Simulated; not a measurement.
# H-type WTe2 bilayer (3R stacking) in a perpendicular field, part 2 of 3

Wanted: the out-of-plane response of the H-type WTe2 bilayer (3R stacking). A positive field points along +c.

Plane-wave DFT, PBE-D3(BJ), built-in PAW (the session's first sound run).

So far. Step 2 (Relaxing the slab): The lattice constant a goes from 3.550 to 3.509 Å.

### Step 3. Atoms held, field 0, start network

A sawtooth potential applies the field, turning back in the middle of the vacuum. With the dipole correction the typed value is the field outside the slab. The induced dipole is small, so the SCF threshold is tight.

The cell differs from the one that the last finished run ended in (c 53.567 → 28.553 Å).

The input, input.yaml:

```yaml
crystal:
  lattice:
    - [3.5088347437, 0.0, 0.0]
    - [-1.7544173718, 3.0387400257, 0.0]
    - [0.0, 0.0, 28.5533263719]
  atoms:
    - { symbol: Te, position: [0.3333333333, 0.6666666667, 0.3151997033] }
    - { symbol: W, position: [0.0, 0.0, 0.3790921654] }
    - { symbol: Te, position: [0.3333333333, 0.6666666667, 0.4428391181] }
    - { symbol: Te, position: [0.6666666667, 0.3333333333, 0.55709755] }
    - { symbol: W, position: [0.3333333333, 0.6666666667, 0.6209796396] }
    - { symbol: Te, position: [0.6666666667, 0.3333333333, 0.6848002967] }
kpoints:
  mp_grid: { grid: [18, 18, 1] }
  band_path:
    path: [[0, 0, 0], [0.5, 0, 0], [0.33333333, 0.33333333, 0], [0, 0, 0]]
    npoints: 16
hamiltonian:
  xc: pbe
  dispersion: d3bj
scf:
  occupations: { method: fermi_dirac, width: 0.05 }
  convergence: { dr2_threshold: 1.0e-10 }
efield:
  axis: 3
  dipole_correction: true
  ramp_position: 0.97
  ramp_width: 0.06
  amplitude: 0
output:
  dos: { projected: true, e_range: [-6, 5] }
  bader: true
  write_potential: true
  write_density: true
  volumetric_format: npy
  elf: true
```

Started as:

```sh
$ dft run input.yaml --threads 4 --pin off --max-ram 12288MiB --backend cpu --events-out ev --progress --plain --runs-dir out
```

Numbers of over 12 decimals in the logs are rounded to 6 here.

Log:

```text
[...]
Crystal: 6 atoms, lattice volume = 304.448 Å³
Basis set: ecut = 420 eV, 5897 PW (Γ)
Bands: 56, of which v1, the nominal top of the filled ones, is band 46 counted from 1 (45 counted from 0)
Symmetry: 6 space group operations
[...]
k-points: 37 of 324 (time reversal used)
[...]
SCF iter   1: F=—  HF=-48692.547209 eV  |F-HF|=—  |Δ(HF+E_count)|=         —  Δρ=3.04e-3  dr2=4.23e-2  ethr=1.77e-3  p=0.002 e·Å  D=1.10e-3 V/Å  ΔV_dip=-0.03 eV  dr2_dipole=8.68e-5  V_vac-E_F(+/−)=4.16/4.19 eV  ⟨swp⟩=10.8  Hψ=9402  notcnv=0
efield: sawtooth ramp at fractional position 0.9700 (set: `efield.ramp_position`, or a place that a band, a saddle search or an elastic batch's reference lends), width 0.0600; the density the first Hamiltonian is built on has a dipole p = 0.002 e·Å; the dipole correction subtracts the counter field D = 1.10e-3 V/Å, which shifts the + side's vacuum level by -0.03 eV against the − side's; the planar-averaged density in the ramp window peaks in size at 3.9e-5 e/Å³
[...]
SCF iter   2: F=—  HF=-48692.553272 eV  |F-HF|=—  |Δ(HF+E_count)|=   6.06e-3  Δρ=1.74e-3  dr2=2.65e-2  ethr=4.59e-5  p=0.004 e·Å  D=2.30e-3 V/Å  ΔV_dip=-0.07 eV  dr2_dipole=4.13e-7  V_vac-E_F(+/−)=4.21/4.28 eV  ⟨swp⟩=2.3  Hψ=3398  notcnv=0  defer=88
[...]
SCF iter  14: F=-48692.556042 eV  HF=-48692.556042 eV  |F-HF|=5.82e-11  |Δ(HF+E_count)|=  7.28e-12  Δρ=3.97e-8  dr2=1.45e-11  ethr=1.00e-12  p=0.005 e·Å  D=2.71e-3 V/Å  ΔV_dip=-0.08 eV  dr2_dipole=4.48e-13  V_vac-E_F(+/−)=4.05/4.13 eV  ⟨swp⟩=10.6  Hψ=5580  notcnv=0
SCF 1 converged in 14 iterations: F = -48692.556042 eV  dr2 = 1.45e-11
[...]
NSCF: frozen V_eff on 49 k-points
efield: sawtooth ramp at fractional position 0.9700 (kept from the solve that this one continues, or follows in the run), width 0.0600; the density the first Hamiltonian is built on has a dipole p = 0.005 e·Å; the dipole correction subtracts the counter field D = 2.71e-3 V/Å, which shifts the + side's vacuum level by -0.08 eV against the − side's; the planar-averaged density in the ramp window peaks in size at 5.8e-6 e/Å³
[...]
SCF converged after 14 iterations
Free energy (F): -48692.556042 eV
[...]
Internal energy: -48692.556039 eV  (E = F + TS)
E sigma→0 (E₀):  -48692.556040 eV
Entropy (-TS):   -0.000003 eV (-0.000 meV/atom)
Fermi energy:    4.534152 eV
Dipole field:    D = 0.002708 V/Å  (p = 0.004556 e·Å, saw-weighted, corrected)
Work function:   Φ+ = 4.0494 eV   Φ− = 4.1267 eV
Levels:          The Fermi level and band energies are counted from a zero that moves with the ramp; work functions are not
[...]
--- Band table (eV; the first three rows and the last of 37) ---
  k-point 0: bands = [... 42 lower, 3.1599, 3.1599, 3.1861, 4.0010, 7.0410, 7.0410, 7.1856, 7.1856, ... 6 higher]
  k-point 1: bands = [... 42 lower, 3.0909, 3.1416, 3.2253, 3.9845, 6.8673, 6.9909, 7.0599, 7.0944, ... 6 higher]
  k-point 2: bands = [... 42 lower, 2.9576, 3.1338, 3.2392, 3.8848, 6.4729, 6.5448, 6.6065, 6.7342, ... 6 higher]
  k-point 36: bands = [... 42 lower, 1.9106, 2.0400, 3.9200, 4.0205, 5.1340, 5.2020, 5.8377, 5.9563, ... 6 higher]
--- Bader charges: 6 sites ---
  site symbol  charge [e]  shift [e]
     0     Te     -0.3256     0.0002
     1      W      0.6484     0.0003
     2     Te     -0.3239     0.0002
     3     Te     -0.3205     0.0002
     4      W      0.6459     0.0003
     5     Te     -0.3244     0.0002
  estimated error of the sums over rays = 4.8e-4 e
```

The job ended after 26 s (4 threads of AMD EPYC 9R14 (Zen 4), shared host; peak memory 1.1 GiB).

Numbers from this step:

- dipole along the normal: 0.004556 e·Å
- gap along the path: 1.050 eV
- smallest direct gap along the path: 1.114 eV
- step between the vacuum levels: -0.07729 eV
- ionisation energy, upper face: 4.563 eV
- electron affinity, upper face: 3.513 eV
- ionisation energy, lower face: 4.640 eV
- gap, the smaller of path and mesh: 1.050 eV

Running mean over a fixed 2.5 Å (it still follows the layers) of the planar mean; the ramp of the sawtooth is left out. Table of electron's electrostatic potential energy less the Fermi level by z:

z (Å), electron's electrostatic potential energy less the Fermi level (eV) and a bar from the least value:
```
        4       4.13 ##############################
        5       4.12 ##############################
        6       4.05 ##############################
        7       2.93 ###########################
        8       0.47 ######################
        9      -3.05 #############
       10      -7.34 ###
       11      -8.81 
       12      -6.06 ######
       13      -1.81 ################
       14      -0.33 ####################
       15      -0.25 ####################
       16      -3.58 ############
       17      -7.73 ###
       18      -8.77 
       19      -5.72 #######
       20      -1.45 #################
       21       1.26 #######################
       22       3.70 #############################
       23       4.03 ##############################
       24       4.05 ##############################
       25       4.05 ##############################
```

The density of states has structure finer than the step of the table below, so its rows give means over 0.2 eV, whole bins alone (the curve runs from -6 to 2.52 eV). Peaks (eV: height): -5.42: 10.2, -4.10: 11.2, -1.89: 9.29, -1.29: 10.2, 1.42: 17.6, 1.47: 18.1, 1.99: 9.69.

The density of states by energy, zero at the Fermi level of the run, which the smearing sets inside the gap; means over each step:

| energy (eV) | density of states (states/eV a cell) |
| --- | --- |
| -5.8 | 4.17 |
| -5.6 | 3.72 |
| -5.4 | 6.59 |
| -5.2 | 3.89 |
| -5.0 | 3.42 |
| -4.8 | 2.17 |
| -4.6 | 3.53 |
| -4.4 | 6.14 |
| -4.2 | 5.81 |
| -4.0 | 4.28 |
| -3.8 | 4.09 |
| -3.6 | 5.38 |
| -3.4 | 5.15 |
| -3.2 | 4.59 |
| -3.0 | 4.89 |
| -2.8 | 3.69 |
| -2.6 | 5.94 |
| -2.4 | 7.03 |
| -2.2 | 7.76 |
| -2.0 | 7.09 |
| -1.8 | 6.40 |
| -1.6 | 3.69 |
| -1.4 | 4.76 |
| -1.2 | 5.92 |
| -1.0 | 7.20 |
| -0.8 | 2.95 |
| -0.6 | 1.23 |
| -0.4 | 0 |
| -0.2 | 0 |
| 0.0 | 0 |
| 0.2 | 0 |
| 0.4 | 0 |
| 0.6 | 1.35 |
| 0.8 | 3.88 |
| 1.0 | 4.85 |
| 1.2 | 6.43 |
| 1.4 | 10.2 |
| 1.6 | 8.95 |
| 1.8 | 5.98 |
| 2.0 | 6.60 |
| 2.2 | 5.14 |
| 2.4 | 3.81 |

Projected DOS per atom over height of the atomic layer and energy from the Fermi level. Layers: Te W Te Te W Te from below.

Ten even steps from '0' (0.00 states/eV) to '9' (3.38 states/eV), each cell a mean:
```
121121
252131
291292
160061
030040
000000
000000
000000
031020
151252
131131
242242
343343
121232
131131
222222
211112
322222
111112
211111
222222
112211
```
Columns: height of the atomic layer (Å) from 9 to 19.6 (not evenly spaced); rows upwards: energy from the Fermi level (eV) from -5.96 to 2.5.

Electronic bands along the path, in eV, zero at the Fermi level of the run, which the smearing sets inside the gap:

| point | band 43 | band 44 | band 45 | band 46 | band 47 | band 48 | band 49 | band 50 |
| --- | --- | --- | --- | --- | --- | --- | --- | --- |
| Γ | -1.37 | -1.37 | -1.35 | -0.53 | 2.51 | 2.51 | 2.65 | 2.65 |
| halfway | -1.70 | -1.62 | -1.57 | -1.39 | 0.89 | 1.25 | 1.61 | 1.81 |
| M | -1.66 | -1.53 | -1.12 | -0.93 | 1.25 | 1.32 | 1.44 | 1.64 |
| halfway | -2.58 | -2.34 | -0.93 | -0.81 | 1.09 | 1.15 | 1.70 | 1.81 |
| K | -2.62 | -2.49 | -0.61 | -0.51 | 0.60 | 0.67 | 1.30 | 1.42 |
| halfway | -1.80 | -1.54 | -1.19 | -1.15 | 0.63 | 0.93 | 1.41 | 1.45 |
| Γ | -1.37 | -1.37 | -1.35 | -0.53 | 2.51 | 2.51 | 2.65 | 2.65 |

Electrostatic potential energy in the ca plane at fractional y = 0.667, with atoms of Te and W within 0.2 Å of it. With pseudopotentials it is smooth inside the atoms' cores, unlike the true potential.

Values in eV, 5 rows by 16 columns, each cell a mean:
```
  9   9   9   9   9   8   7   5  -1  -4   4   6   7   0  -6   4
  9   9   9   9   9   8   3  -3   1  -1  -1   0   7   3  -1   0
  9   9   9   9   9   8  -4   4  -2   2  -2  -3   5   7   4 -14
  9   9   9   9   9   7  -2  14  -4   2   5   3   5   7   4 -16
  9   9   9   9   9   8  -2  -8   1   2  -6  -5   6   5   2  -6
```
Columns run along c (16.0 Å, from fractional 0.07 to 0.63 of the cell; values clipped at the 3rd and 97th percentile), rows up along a (3.5 Å). Atoms in or near the plane, at fractional coordinates: Te at (0.32, 0.33), Te at (0.44, 0.33), W at (0.62, 0.33).

Valence density in the ca plane at fractional y = 0.667, with atoms of Te and W within 0.2 Å of it. It is the smooth field of the valence electrons, not physical close to the nuclei.

Ten steps, logarithmic in the rise over the least value, from '0' (0 e/Å³) to '9' (15 e/Å³), each cell a mean:
```
00000000000000000011122223222111100012332221
00000000000000000011112233221111000112332221
00000000000000000112222222222221100012222222
00000000000000001234432222223443210011222234
00000000000000001357863211235786321001112357
00000000000000002479984211237998421000112467
00000000000000002369974211236997421000112367
00000000000000001245643222234564311001122346
00000000000000000123332222222332110011222223
```
Columns run along c (16.0 Å, from fractional 0.07 to 0.63 of the cell), rows up along a (3.5 Å). Atoms in or near the plane, at fractional coordinates: Te at (0.32, 0.33), Te at (0.44, 0.33), W at (0.62, 0.33).

ELF in the ca plane at fractional y = 0.667, with atoms of Te and W within 0.2 Å of it. It is the smooth field of the valence electrons, not physical close to the nuclei.

Values, 5 rows by 16 columns, each cell a mean:
```
0.00 0.00 0.00 0.00 0.00 0.04 0.19 0.34 0.21 0.20 0.32 0.23 0.13 0.61 0.51 0.44
0.00 0.00 0.00 0.00 0.03 0.25 0.51 0.49 0.34 0.26 0.49 0.48 0.18 0.51 0.54 0.34
0.00 0.00 0.00 0.01 0.17 0.71 0.59 0.23 0.42 0.35 0.30 0.41 0.42 0.15 0.34 0.47
0.00 0.00 0.00 0.01 0.21 0.76 0.52 0.10 0.38 0.32 0.21 0.32 0.47 0.08 0.26 0.49
0.00 0.00 0.00 0.00 0.07 0.47 0.64 0.47 0.42 0.32 0.50 0.56 0.27 0.36 0.51 0.35
```
Columns run along c (16.0 Å, from fractional 0.07 to 0.63 of the cell), rows up along a (3.5 Å). Atoms in or near the plane, at fractional coordinates: Te at (0.32, 0.33), Te at (0.44, 0.33), W at (0.62, 0.33).

The gap is 1.05 eV, with the valence edge 4.56 eV and the conduction edge 3.51 eV under the upper vacuum level. Spin-orbit coupling, left out in this run, matters for the bands of elements this heavy.

### Step 4. Single point, field 0.03 V/Å

Edit input.yaml of step 3 so:

```diff
@@ -28,6 +28,4 @@
   ramp_width: 0.06
-  amplitude: 0
+  amplitude: 0.03
 output:
-  dos: { projected: true, e_range: [-6, 5] }
-  bader: true
   write_potential: true
@@ -35,2 +33 @@
   volumetric_format: npy
-  elf: true
```

Log:

```text
[...]
Crystal: 6 atoms, lattice volume = 304.448 Å³
Basis set: ecut = 420 eV, 5897 PW (Γ)
Bands: 56, of which v1, the nominal top of the filled ones, is band 46 counted from 1 (45 counted from 0)
Symmetry: 6 space group operations
[...]
k-points: 37 of 324 (time reversal used)
[...]
k-point 0: bands = [... 42 lower, 3.1508, 3.1508, 3.1863, 4.0005, 7.0436, 7.0436, 7.1853, 7.1853, ... 6 higher]
  k-point 1: bands = [... 42 lower, 3.0820, 3.1414, 3.2217, 3.9839, 6.8702, 6.9926, 7.0616, 7.0941, ... 6 higher]
  k-point 2: bands = [... 42 lower, 2.9590, 3.1364, 3.2356, 3.8841, 6.4765, 6.5523, 6.5977, 6.7316, ... 6 higher]
  k-point 36: bands = [... 42 lower, 1.9202, 2.0309, 3.9294, 4.0111, 5.1434, 5.1925, 5.8469, 5.9485, ... 6 higher]
[key lines of the parts left out:]
SCF converged after 15 iterations
Free energy (F): -48692.556513 eV
Fermi energy:    4.533766 eV
Dipole field:    D = 0.015969 V/Å  (p = 0.026867 e·Å, saw-weighted, corrected)
```

The job ended after 18 s (4 threads; peak memory 1.1 GiB; 69 s of CPU time).

The dipole is 0.0269 e·Å, 0.0223 e·Å from its value without field, and the gap 1.062 eV.

### Step 5. Atoms held, field -0.03 V/Å

Edit input.yaml of step 4 so:

```diff
@@ -28,3 +28,3 @@
   ramp_width: 0.06
-  amplitude: 0.03
+  amplitude: -0.03
 output:
```

Log:

```text
[...]
Crystal: 6 atoms, lattice volume = 304.448 Å³
Basis set: ecut = 420 eV, 5897 PW (Γ)
Bands: 56, of which v1, the nominal top of the filled ones, is band 46 counted from 1 (45 counted from 0)
Symmetry: 6 space group operations
[...]
k-points: 37 of 324 (time reversal used)
[...]
k-point 0: bands = [... 42 lower, 3.1690, 3.1690, 3.1859, 4.0017, 7.0374, 7.0374, 7.1862, 7.1862, ... 6 higher]
  k-point 1: bands = [... 42 lower, 3.1000, 3.1411, 3.2303, 3.9851, 6.8633, 6.9884, 7.0575, 7.0944, ... 6 higher]
  k-point 2: bands = [... 42 lower, 2.9557, 3.1298, 3.2445, 3.8855, 6.4677, 6.5368, 6.6163, 6.7372, ... 6 higher]
  k-point 36: bands = [... 42 lower, 1.9008, 2.0491, 3.9105, 4.0298, 5.1245, 5.2114, 5.8285, 5.9639, ... 6 higher]
[key lines of the parts left out:]
SCF converged after 15 iterations
Free energy (F): -48692.556240 eV
Fermi energy:    4.534519 eV
Dipole field:    D = -0.010550 V/Å  (p = -0.017751 e·Å, saw-weighted, corrected)
```

The job ended after 18 s (4 threads; peak memory 1.1 GiB).

The dipole is -0.0178 e·Å, -0.0223 e·Å from its value without field, and the gap 1.037 eV.

### Step 6. Single point, field 0.15 V/Å

Edit input.yaml of step 5 so:

```diff
@@ -26,5 +26,5 @@
   dipole_correction: true
-  ramp_position: 0.97
-  ramp_width: 0.06
-  amplitude: -0.03
+  ramp_position: 0.9678
+  ramp_width: 0.0644
+  amplitude: 0.15
 output:
```

Log:

```text
[...]
Crystal: 6 atoms, lattice volume = 304.448 Å³
Basis set: ecut = 420 eV, 5897 PW (Γ)
Bands: 56, of which v1, the nominal top of the filled ones, is band 46 counted from 1 (45 counted from 0)
Symmetry: 6 space group operations
[...]
k-points: 37 of 324 (time reversal used)
[...]
k-point 0: bands = [... 42 lower, 3.1387, 3.1387, 3.1876, 3.9987, 7.0433, 7.0433, 7.1884, 7.1884, ... 6 higher]
  k-point 1: bands = [... 42 lower, 3.0787, 3.1329, 3.2239, 3.9821, 6.8695, 6.9961, 7.0618, 7.0834, ... 6 higher]
  k-point 2: bands = [... 42 lower, 2.9605, 3.1289, 3.2403, 3.8819, 6.4727, 6.5497, 6.6041, 6.7257, ... 6 higher]
  k-point 36: bands = [... 42 lower, 1.9583, 1.9939, 3.9661, 3.9728, 5.1538, 5.1801, 5.8824, 5.9160, ... 6 higher]
[key lines of the parts left out:]
SCF converged after 15 iterations
Free energy (F): -48692.565091 eV
Fermi energy:    4.532107 eV
Dipole field:    D = 0.069005 V/Å  (p = 0.116100 e·Å, saw-weighted, corrected)
```

Run time: 19 s. Hardware: 4 threads; peak memory 1.1 GiB.

The dipole is 0.116 e·Å, 0.112 e·Å from its value without field, and the gap 1.080 eV.

### Step 7. Single point, field 0.25 V/Å

Edit input.yaml of step 6 so:

```diff
@@ -28,3 +28,3 @@
   ramp_width: 0.0644
-  amplitude: 0.15
+  amplitude: 0.25
 output:
```

Log:

```text
[...]
Crystal: 6 atoms, lattice volume = 304.448 Å³
Basis set: ecut = 420 eV, 5897 PW (Γ)
Bands: 56, of which v1, the nominal top of the filled ones, is band 46 counted from 1 (45 counted from 0)
Symmetry: 6 space group operations
[...]
k-points: 37 of 324 (time reversal used)
[...]
k-point 0: bands = [... 42 lower, 3.1662, 3.1662, 3.1890, 3.9978, 7.0304, 7.0304, 7.1962, 7.1962, ... 6 higher]
  k-point 1: bands = [... 42 lower, 3.0972, 3.1247, 3.2413, 3.9810, 6.8539, 6.9900, 7.0539, 7.0677, ... 6 higher]
  k-point 2: bands = [... 42 lower, 2.9562, 3.1075, 3.2613, 3.8806, 6.4466, 6.5297, 6.6376, 6.7266, ... 6 higher]
  k-point 36: bands = [... 42 lower, 1.9626, 1.9892, 3.9399, 3.9955, 5.1205, 5.2096, 5.8873, 5.9106, ... 6 higher]
[key lines of the parts left out:]
SCF converged after 15 iterations
Free energy (F): -48692.580421 eV
Fermi energy:    4.530601 eV
Dipole field:    D = 0.113228 V/Å  (p = 0.190505 e·Å, saw-weighted, corrected)
```

Elapsed: 18 s, on 4 threads; peak memory 1.1 GiB.

The dipole is 0.191 e·Å, 0.186 e·Å from its value without field, and the gap 1.078 eV.

### Step 8. Single point, field -0.25 V/Å

Edit input.yaml of step 7 so:

```diff
@@ -28,4 +28,6 @@
   ramp_width: 0.0644
-  amplitude: 0.25
+  amplitude: -0.25
 output:
+  dos: { projected: true, e_range: [-6, 5] }
+  bader: true
   write_potential: true
@@ -33 +35,2 @@
   volumetric_format: npy
+  elf: true
```

Log:

```text
[...]
Crystal: 6 atoms, lattice volume = 304.448 Å³
Basis set: ecut = 420 eV, 5897 PW (Γ)
Bands: 56, of which v1, the nominal top of the filled ones, is band 46 counted from 1 (45 counted from 0)
Symmetry: 6 space group operations
[...]
k-points: 37 of 324 (time reversal used)
[...]
k-point 36: bands = [... 42 lower, 1.8275, 2.1144, 3.8383, 4.0952, 5.0525, 5.2774, 5.7580, 6.0146, ... 6 higher]
--- Bader charges: 6 sites ---
  site symbol  charge [e]  shift [e]
     0     Te     -0.3102     0.0002
     1      W      0.6485     0.0003
     2     Te     -0.3312     0.0002
     3     Te     -0.3131     0.0002
     4      W      0.6457     0.0003
     5     Te     -0.3397     0.0002
  estimated error of the sums over rays = 4.7e-4 e
[key lines of the parts left out:]
SCF converged after 15 iterations
Free energy (F): -48692.578143 eV
Fermi energy:    4.535794 eV
Dipole field:    D = -0.107808 V/Å  (p = -0.181386 e·Å, saw-weighted, corrected)
```

It took 28 s on 4 threads; peak memory 1.1 GiB; 1.8 min of CPU time.

The dipole is -0.181 e·Å, -0.186 e·Å from its value without field, and the gap 0.934 eV.

### Step 9. Response, atoms held

This step: plane-wave DFT, PBE-D3(BJ), built-in PAW; response to a field along the normal, atoms held.

The dipoles give the slope, and the difference of two potentials shows where the field is screened.

Numbers from this step:

```yaml
equivalent_conductor_thickness_p_eps_0ae: 12.62 Å
distance_between_the_outer_atoms: 10.55 Å
```

Dipole of the cell against applied field:

| applied field (V/Å) | dipole of the cell (e·Å) |
| --- | --- |
| -0.250 | -0.181 |
| -0.030 | -0.0178 |
| 0.000 | 0.00456 |
| 0.030 | 0.0269 |
| 0.150 | 0.116 |
| 0.250 | 0.191 |

Local field over the applied field, running mean. From the potentials at -0.03 and 0.03 V/Å; running mean over 2.5 Å. The local field over applied field by z:

| z (Å) | local field over applied field |
| --- | --- |
| 5 | 0.990 |
| 6 | 0.933 |
| 7 | 0.711 |
| 8 | 0.370 |
| 9 | 0.101 |
| 10 | 0.0376 |
| 11 | 0.0306 |
| 12 | 0.0403 |
| 13 | 0.111 |
| 14 | 0.191 |
| 15 | 0.164 |
| 16 | 0.0640 |
| 17 | 0.0330 |
| 18 | 0.0304 |
| 19 | 0.0507 |
| 20 | 0.198 |
| 21 | 0.524 |
| 22 | 0.837 |
| 23 | 0.970 |
| 24 | 0.996 |

Electrons, planar mean, per unit field. Induced electron density against z:

| z (Å) | induced electron density (e/Å³ per V/Å) |
| --- | --- |
| 5 | 4.7e-5 |
| 6 | 3.3e-4 |
| 7 | 0.00180 |
| 8 | 0.00292 |
| 9 | 6.9e-4 |
| 10 | -4.9e-4 |
| 11 | 2.9e-4 |
| 12 | -1.3e-4 |
| 13 | -7.1e-4 |
| 14 | -8.6e-4 |
| 15 | 0.00130 |
| 16 | 4.0e-4 |
| 17 | -3.1e-4 |
| 18 | 1.7e-4 |
| 19 | -3.0e-4 |
| 20 | -8.1e-4 |
| 21 | -0.00324 |
| 22 | -8.9e-4 |
| 23 | -1.4e-4 |
| 24 | -1.9e-5 |

The smaller of the gaps on the path and on the k-mesh, counted as 0 under 0.03 eV. Gap against applied field:

| applied field (V/Å) | gap (eV) |
| --- | --- |
| -0.250 | 0.934 |
| -0.030 | 1.04 |
| 0.000 | 1.05 |
| 0.030 | 1.06 |
| 0.150 | 1.08 |
| 0.250 | 1.08 |

By hand: between -0.03 and 0.03 V/Å the dipole changes by 0.04462 e·Å, a slope of 0.7436 e·Å²/V. A perfect conductor of thickness t has p = ε₀AEt, so t = 180.95 × 0.7436 / 10.662 = 12.62 Å (e/ε₀ = 180.95 V·Å, A in Å²).

The induced dipole is that of a conductor 12.62 Å thick.

(Continued in part 3 of 3.)

[Logs are printed without paths, hosts, clocks, repeated set-up lines and the standing remarks that a program may print on its own settings, such as how far it seeks lower states.]

[Hosts, paths, dates, database ids (printed as entryN), source tags and the programs' standing remarks are cut or masked in the printed files.]

[Maps of the electrostatic potential energy from the program leave out the sawtooth potential of an applied field or a dipole correction, so their vacuum need not be flat; planar profiles and work functions include it.]

[The density of states shown here was stored with 400 of the rows of the run's finer table, so its peaks can read low, often by over a quarter, or be missed, and its means over a window can be off by a tenth or more.]
